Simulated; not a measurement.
# Scatterers in a Ag chain started as a zigzag, part 2 of 5

Which defect blocks the current most, and in which spin?

DFT PBE, plane waves, PAW; relaxation of a chain's period (the session's first sound run).

So far. Step 2 (Relaxing the period): The cell's length comes to 2.735 Å with no moment. That is -44 % against the start, more than a small adjustment.

## Step 3: Bands of the perfect wire

This step: DFT PBE, plane waves, PAW; channels and complex bands of a perfect chain.

At the relaxed period the Bloch states of the perfect chain are found at each energy: those that move forward count the open channels, and those that decay describe how a disturbance dies away inside the wire itself. An energy step of 0.035 eV is under the 0.039 eV that the program asks for its thermal average at 300 K.

Contents of input.yaml:

```yaml
crystal:
  lattice:
    - [9.0, 0.0, 0.0]
    - [0.0, 7.5, 0.0]
    - [0.0, 0.0, 2.7351007197]
  atoms:
    - { symbol: Ag, position: [0.366665248, 0.5, 0.0] }
    - { symbol: Ag, position: [0.633334752, 0.5, 0.5] }
kpoints:
  mp_grid: { grid: [1, 1, 30] }
scf:
  occupations: { method: fermi_dirac, width: 0.05 }
hamiltonian:
  xc: pbe
output:
  transmission:
    e_range: [-2, 2]
    de: 0.035
    kmesh: [1, 1]
    reduced_basis: true
    leads: [[0, 0]]
```

The run is started by

```console
> dft run input.yaml --threads 4 --pin off --max-ram 8192MiB --backend cpu --events-out ev --progress --plain --runs-dir out
```

Numbers of over 12 decimals in the logs are rounded to 6 here.

Output:

```text
[...]
Crystal: 2 atoms, lattice volume = 184.619 Å³
Basis set: ecut = 420 eV, 3663 PW (Γ)
Bands: 23, of which v1, the nominal top of the filled ones, is band 19 counted from 1 (18 counted from 0)
Symmetry: 8 space group operations
[...]
k-points: 16 of 30
[...]
SCF iter   1: F=—  HF=-15179.142861 eV  |F-HF|=—  |Δ(HF+E_count)|=         —  Δρ=1.19e-3  dr2=5.86e-3  ethr=1.77e-3  ⟨swp⟩=6.0  Hψ=1576  notcnv=0
[...]
SCF iter   7: F=-15179.143517 eV  HF=-15179.143517 eV  |F-HF|=9.70e-9  |Δ(HF+E_count)|=   3.14e-7  Δρ=2.21e-6  dr2=1.23e-8  ethr=2.63e-10  ⟨swp⟩=4.4  Hψ=1027  notcnv=0
SCF 1 converged in 7 iterations: F = -15179.143517 eV  dr2 = 1.23e-8
[...]
transmission: 4 of 24 steps passed
transmission: 8 of 24 steps passed
[...]
transmission: 24 of 24 steps passed
SCF converged after 7 iterations
Free energy (F): -15179.143517 eV
[...]
Internal energy: -15179.136400 eV  (E = F + TS)
E sigma→0 (E₀):  -15179.139959 eV
Entropy (-TS):   -0.007117 eV (-3.559 meV/atom)
Fermi energy:    -0.371157 eV
[...]
--- Band table (eV; the first three rows and the last of 16) ---
  k-point 0: bands = [... 15 lower, -3.2524, -3.2261, -3.0813, -2.7730, -0.6743, 1.5356, 1.5777, 3.9368]
  k-point 1: bands = [... 15 lower, -3.2626, -3.2240, -3.1024, -2.7836, -0.6495, 1.5717, 1.6163, 3.9656]
  k-point 2: bands = [... 15 lower, -3.2894, -3.2228, -3.1631, -2.8060, -0.5759, 1.6782, 1.7296, 4.0427]
  k-point 15: bands = [... 15 lower, -3.4820, -2.9030, -2.9030, 2.1308, 2.1308, 4.9357, 4.9357, 6.9845]
--- Transmission ---
  basis      : 595 plane waves across, 4 finite elements along
  points     : 1, standing for a mesh of 1 x 1
  filling    : by the input's occupations and mesh, since the crystals that have channels conduct as metals do. If one of these is a semiconductor, that mesh has misplaced its level
  energies   : 115 from -2.000000 to 1.990000 eV about the Fermi level, 0.035000 eV apart; the leads are filled to 0.000000 eV, and channels, transmission and decay are at -0.005000 eV
  crystal 0  : Ag2, at the sites [0, 0], period 2.7351 Å: whole cells are its period
    offset         : up to 0.0000 Å between an atom of the period and one for which it stands
    filled         : 1.3 meV under the level at which it is neutral
    channels       : 2.000000e0 a spin
    conductance    : 2.2957e14 S/m² at 300 K; may be off by some 0.0 % by where its bands' edges are placed, 0.0 % from the distance to neutral
```

The job ended after 15 s (4 threads of Intel Xeon Platinum 8559C (Emerald Rapids), shared host; peak memory 0.75 GiB; 48 s of CPU time).

This step gave:

```yaml
energy_at_zero_smearing: -15179.1400 eV
channels_at_the_energy_nearest_the_fermi_level_one_spin: 2
conductance_of_the_lead_as_this_run_defines_it: 2.000 G₀
band_gap: 0 eV
```

The open channels of the lead, one spin by energy, zero at the Fermi level:

```
energy (eV)  open channels of the lead, one spin
     -2.000                                    1
     -1.895                                    1
     -1.790                                    1
     -1.685                                    1
     -1.615                                    1
     -1.510                                    1
     -1.405                                    1
     -1.300                                    1
     -1.195                                    1
     -1.090                                    1
     -0.985                                    1
     -0.915                                    1
     -0.810                                    1
     -0.705                                    1
     -0.600                                    1
     -0.495                                    1
     -0.390                                    1
     -0.285                                    2
     -0.215                                    2
     -0.110                                    2
     -0.005                                    2
      0.100                                    2
      0.205                                    2
      0.310                                    2
      0.415                                    2
      0.485                                    2
      0.590                                    2
      0.695                                    2
      0.800                                    2
      0.905                                    2
      1.010                                    2
      1.115                                    2
      1.185                                    2
      1.290                                    2
      1.395                                    2
      1.500                                    2
      1.605                                    2
      1.710                                    2
      1.815                                    2
      1.885                                    2
```

The slowest values at each energy, most degenerate partners merged, listed up to 1.5 1/Å. Im kz of the slowest decaying states against energy, zero at the Fermi level:

```csv
energy (eV),decay 1 (Å⁻¹),decay 2 (Å⁻¹),decay 3 (Å⁻¹),decay 4 (Å⁻¹)
-2.0000,0.316,0.368,0.377,0.485
-1.7550,0.365,0.415,0.443,0.476
-1.5100,0.398,0.442,0.456,0.503
-1.2650,0.420,0.425,0.460,0.554
-0.9850,0.373,0.435,0.472,0.603
-0.7400,0.308,0.442,0.477,0.627
-0.4950,0.209,0.444,0.476,0.639
-0.2500,0.441,0.470,0.648,0.706
-0.0050,0.433,0.459,0.653,0.735
0.2400,0.420,0.443,0.656,0.761
0.4850,0.403,0.422,0.656,0.785
0.7650,0.375,0.390,0.652,0.810
1.0100,0.344,0.354,0.647,0.831
1.2550,0.303,0.308,0.638,0.850
1.5000,0.249,0.250,0.626,0.852
1.7450,0.160,0.172,0.612,0.817
```

By hand: the program gives 2.2957 × 10^14 S/m² over the cell's cross-section of 67.50 Å² = 6.750 × 10^-19 m², so one cell conducts 1.550 × 10^-4 S. Divided by G0 = 2e²/h = 7.748 × 10^-5 S this is 2.00 G0, a resistance of 6.45 kΩ.

At the computed energy nearest the Fermi level there are 2 channels a spin, and the thermal average gives 2.00 G₀.

## Step 4: Relaxation of the scattering region, 14 atoms, defect one Ag replaced by Cd

This step: DFT PBE, plane waves, PAW; relaxation of a junction in a chain, ends held.

System of this step: Ag chain started as a zigzag, one Ag replaced by Cd. The cell holds 14 atoms: 13 Ag and 1 Cd. Its edges and angles: a = 9.000 Å, b = 7.500 Å, c = 19.146 Å, α = 90.0°, β = 90.0°, γ = 90.0°. Regions: held atoms, 12 atoms (12 Ag); free atoms, 2 atoms (1 Cd and 1 Ag). Vacuum lies along a and b. The structure's axis is c.

2 atoms at the defect are free to relax, while 12 stay where the perfect chain has them, so that the ends still repeat as a lead.

Contents of input.yaml:

```yaml
crystal:
  lattice:
    - [9.0, 0.0, 0.0]
    - [0.0, 7.5, 0.0]
    - [0.0, 0.0, 19.1457050376]
  atoms:
    - { symbol: Ag, position: [0.366665248, 0.5, 0.0] }
    - { symbol: Ag, position: [0.633334752, 0.5, 0.071428571] }
    - { symbol: Ag, position: [0.366665248, 0.5, 0.142857143] }
    - { symbol: Ag, position: [0.633334752, 0.5, 0.214285714] }
    - { symbol: Ag, position: [0.366665248, 0.5, 0.285714286] }
    - { symbol: Ag, position: [0.633334752, 0.5, 0.357142857] }
    - { symbol: Cd, position: [0.366665248, 0.5, 0.428571429] }
    - { symbol: Ag, position: [0.633334752, 0.5, 0.5] }
    - { symbol: Ag, position: [0.366665248, 0.5, 0.571428571] }
    - { symbol: Ag, position: [0.633334752, 0.5, 0.642857143] }
    - { symbol: Ag, position: [0.366665248, 0.5, 0.714285714] }
    - { symbol: Ag, position: [0.633334752, 0.5, 0.785714286] }
    - { symbol: Ag, position: [0.366665248, 0.5, 0.857142857] }
    - { symbol: Ag, position: [0.633334752, 0.5, 0.928571429] }
kpoints:
  mp_grid: { grid: [1, 1, 4] }
scf:
  occupations: { method: fermi_dirac, width: 0.05 }
hamiltonian:
  xc: pbe
relax:
  constraints: [{ sites: [0, 1, 2, 3, 4, 5, 8, 9, 10, 11, 12, 13] }]
  f_tol: 0.03
  max_steps: 40
```

Output:

```text
Warning: crystal.symmetry: narrowed to the stabiliser of the relax constraints — unitary ops 4 → 2; lowered at sites 5, 7 (the operations that carried what is held of a site onto what its image site leaves free; the constrained walk keeps no symmetry that its constraints do not admit)
[...]
Crystal: 14 atoms, lattice volume = 1292.335 Å³
Basis set: ecut = 420 eV, 25317 PW (Γ), exchange–correlation on 128×108×256 points (8 copies of the dense FFT grid, shifted against one another)
Bands: 161, of which v1, the nominal top of the filled ones, is band 134 counted from 1 (133 counted from 0)
Symmetry: 2 space group operations
k-points: 3 of 4 (time reversal used)
[...]
SCF iter   1: F=—  HF=-106918.560865 eV  |F-HF|=—  |Δ(HF+E_count)|=         —  Δρ=1.52e-3  dr2=1.24e-1  ethr=1.77e-3  ⟨swp⟩=6.7  Hψ=1878  notcnv=0  defer=23
[...]
SCF iter   6: F=-106918.555588 eV  HF=-106918.555597 eV  |F-HF|=8.45e-6  |Δ(HF+E_count)|=   5.06e-5  Δρ=2.50e-5  dr2=2.21e-5  ethr=8.43e-9  ⟨swp⟩=3.0  Hψ=1760  notcnv=0
SCF 1 converged in 6 iterations: F = -106918.555588 eV  dr2 = 2.21e-5
[...]
relax step   1: F+E_penalty+E_count = -106918.55558821 eV  Δ(F+E_penalty+E_count) = +0.000e0 eV  max|allowed force component| = 5.158e-1 eV/Å  Δτ_max = 0.0000 Å  (6 SCF iters, dr2 threshold 2.25e-5 eV, accepted)
[...]
SCF iter   5: F=-106918.599536 eV  HF=-106918.599540 eV  |F-HF|=4.10e-6  |Δ(HF+E_count)|=   7.96e-6  Δρ=1.43e-5  dr2=7.77e-6  ethr=6.23e-9  ⟨swp⟩=4.0  Hψ=1532  notcnv=0
SCF 2 converged in 5 iterations: F = -106918.599536 eV  dr2 = 7.77e-6
relax step   2: F+E_penalty+E_count = -106918.59953635 eV  Δ(F+E_penalty+E_count) = -4.395e-2 eV  max|allowed force component| = 5.248e-2 eV/Å  Δτ_max = 0.1546 Å  (5 SCF iters, dr2 threshold 1.66e-5 eV, accepted)
SCF iter   1: F=—  HF=-106918.600930 eV  |F-HF|=—  |Δ(HF+E_count)|=         —  Δρ=1.81e-4  dr2=5.43e-4  ethr=1.98e-6  ⟨swp⟩=3.0  Hψ=1192  notcnv=0  defer=51
[...]
SCF iter   6: F=-106918.600860 eV  HF=-106918.600860 eV  |F-HF|=6.05e-8  |Δ(HF+E_count)|=   3.61e-8  Δρ=1.75e-6  dr2=9.44e-8  ethr=3.75e-11  ⟨swp⟩=2.0  Hψ=1563  notcnv=0
SCF 3 converged in 6 iterations: F = -106918.600860 eV  dr2 = 9.44e-8
relax step   3: F+E_penalty+E_count = -106918.60086010 eV  Δ(F+E_penalty+E_count) = -1.324e-3 eV  max|allowed force component| = 1.522e-2 eV/Å  Δτ_max = 0.0309 Å  (6 SCF iters, accepted)
SCF converged after 6 iterations
Free energy (F): -106918.600860 eV
[...]
Internal energy: -106918.528128 eV  (E = F + TS)
E sigma→0 (E₀):  -106918.564494 eV
Entropy (-TS):   -0.072732 eV (-5.195 meV/atom)
Fermi energy:    -0.277771 eV
[...]
--- Forces (eV/Å), atoms counted from 1 ---
  atom   1  Ag    -0.03020650     0.00000000    -0.04051383
  atom   2  Ag     0.01286582    -0.00000000    -0.03470236
  atom   3  Ag     0.01039746    -0.00000000    -0.02717329
  atom   4  Ag    -0.01549668     0.00000000     0.00473826
  atom   5  Ag    -0.01841585     0.00000000     0.01566560
  atom   6  Ag     0.03937406    -0.00000000     0.08662249
  atom   7  Cd    -0.01521502     0.00000000    -0.00636777
  atom   8  Ag    -0.00803089     0.00000000     0.00064008
  atom   9  Ag     0.03168715    -0.00000000    -0.03263818
  atom  10  Ag    -0.01876099     0.00000000    -0.06582655
  atom  11  Ag     0.01084010    -0.00000000     0.02500960
  atom  12  Ag     0.01234240    -0.00000000     0.03363562
  atom  13  Ag    -0.02979710     0.00000000     0.04159112
  atom  14  Ag     0.01825841    -0.00000000    -0.00067364
  max |Σ_I F_I| component: 1.58e-4 eV/Å
--- Relaxed structure (3 steps of the walk, 3 accepted, 0 SCFs on fresh bases) ---
  F+E_penalty+E_count = -106918.60086010 eV   max|allowed force component| = 1.522e-2 eV/Å
  atoms:
    - { symbol: Ag, position: [0.366665248, 0.500000, 7.142855156556343e-11] }
    - { symbol: Ag, position: [0.633334752, 0.500000, 0.071429] }
    - { symbol: Ag, position: [0.366665248, 0.500000, 0.142857] }
    - { symbol: Ag, position: [0.633334752, 0.500000, 0.214286] }
    - { symbol: Ag, position: [0.366665248, 0.500000, 0.285714] }
    - { symbol: Ag, position: [0.633334752, 0.500000, 0.357143] }
    - { symbol: Cd, position: [0.346057, 0.500000, 0.428661] }
    - { symbol: Ag, position: [0.634872, 0.500000, 0.498854] }
    - { symbol: Ag, position: [0.366665248, 0.500000, 0.571429] }
    - { symbol: Ag, position: [0.633334752, 0.500000, 0.642857] }
    - { symbol: Ag, position: [0.366665248, 0.500000, 0.714286] }
    - { symbol: Ag, position: [0.633334752, 0.500000, 0.785714] }
    - { symbol: Ag, position: [0.366665248, 0.500000, 0.857143] }
    - { symbol: Ag, position: [0.633334752, 0.500000, 0.928571] }
```

It took 15 s on 4 threads; peak memory 2.4 GiB; 58 s of CPU time.

The steps of the relaxation:

```csv
step,energy less that of the first step (eV),largest force component (eV/Å)
1,0.0000,0.5158
2,-0.0439,0.0525
3,-0.0453,0.0152
```

The atoms that moved most (Å):

```
atom      dx     dy      dz  length
 Cd7  -0.185  0.000   0.002   0.185
 Ag8   0.014  0.000  -0.022   0.026
```

The relaxed structure:

```cif
data_structure
_symmetry_space_group_name_H-M 'P 1'
_symmetry_Int_Tables_number 1
_cell_length_a 9.0000
_cell_length_b 7.5000
_cell_length_c 19.1457
_cell_angle_alpha 90.000
_cell_angle_beta 90.000
_cell_angle_gamma 90.000
_cell_volume 1292.34
loop_
_atom_site_label
_atom_site_type_symbol
_atom_site_fract_x
_atom_site_fract_y
_atom_site_fract_z
_atom_site_occupancy
Ag1 Ag 0.36667 0.50000 0.00000 1
Ag2 Ag 0.63333 0.50000 0.07143 1
Ag3 Ag 0.36667 0.50000 0.14286 1
Ag4 Ag 0.63333 0.50000 0.21429 1
Ag5 Ag 0.36667 0.50000 0.28571 1
Ag6 Ag 0.63333 0.50000 0.35714 1
Cd7 Cd 0.34606 0.50000 0.42866 1
Ag8 Ag 0.63487 0.50000 0.49885 1
Ag9 Ag 0.36667 0.50000 0.57143 1
Ag10 Ag 0.63333 0.50000 0.64286 1
Ag11 Ag 0.36667 0.50000 0.71429 1
Ag12 Ag 0.63333 0.50000 0.78571 1
Ag13 Ag 0.36667 0.50000 0.85714 1
Ag14 Ag 0.63333 0.50000 0.92857 1
```

Numbers from this step:

* energy at zero smearing: -106918.5645 eV

The largest force component on a free atom ends at 0.015 eV/Å, under the limit of 0.03. Cd ends nearest to Ag at 2.74 Å, Ag at 2.74 Å, Ag at 2.93 Å and Ag at 2.93 Å.

[end of part 2 of 5]

[Logs are printed without paths, hosts, clocks, repeated set-up lines and the standing remarks that a program may print on its own settings, such as how far it seeks lower states.]

[Hosts, paths, dates, database ids (printed as entryN), source tags and the programs' standing remarks are cut or masked in the printed files.]
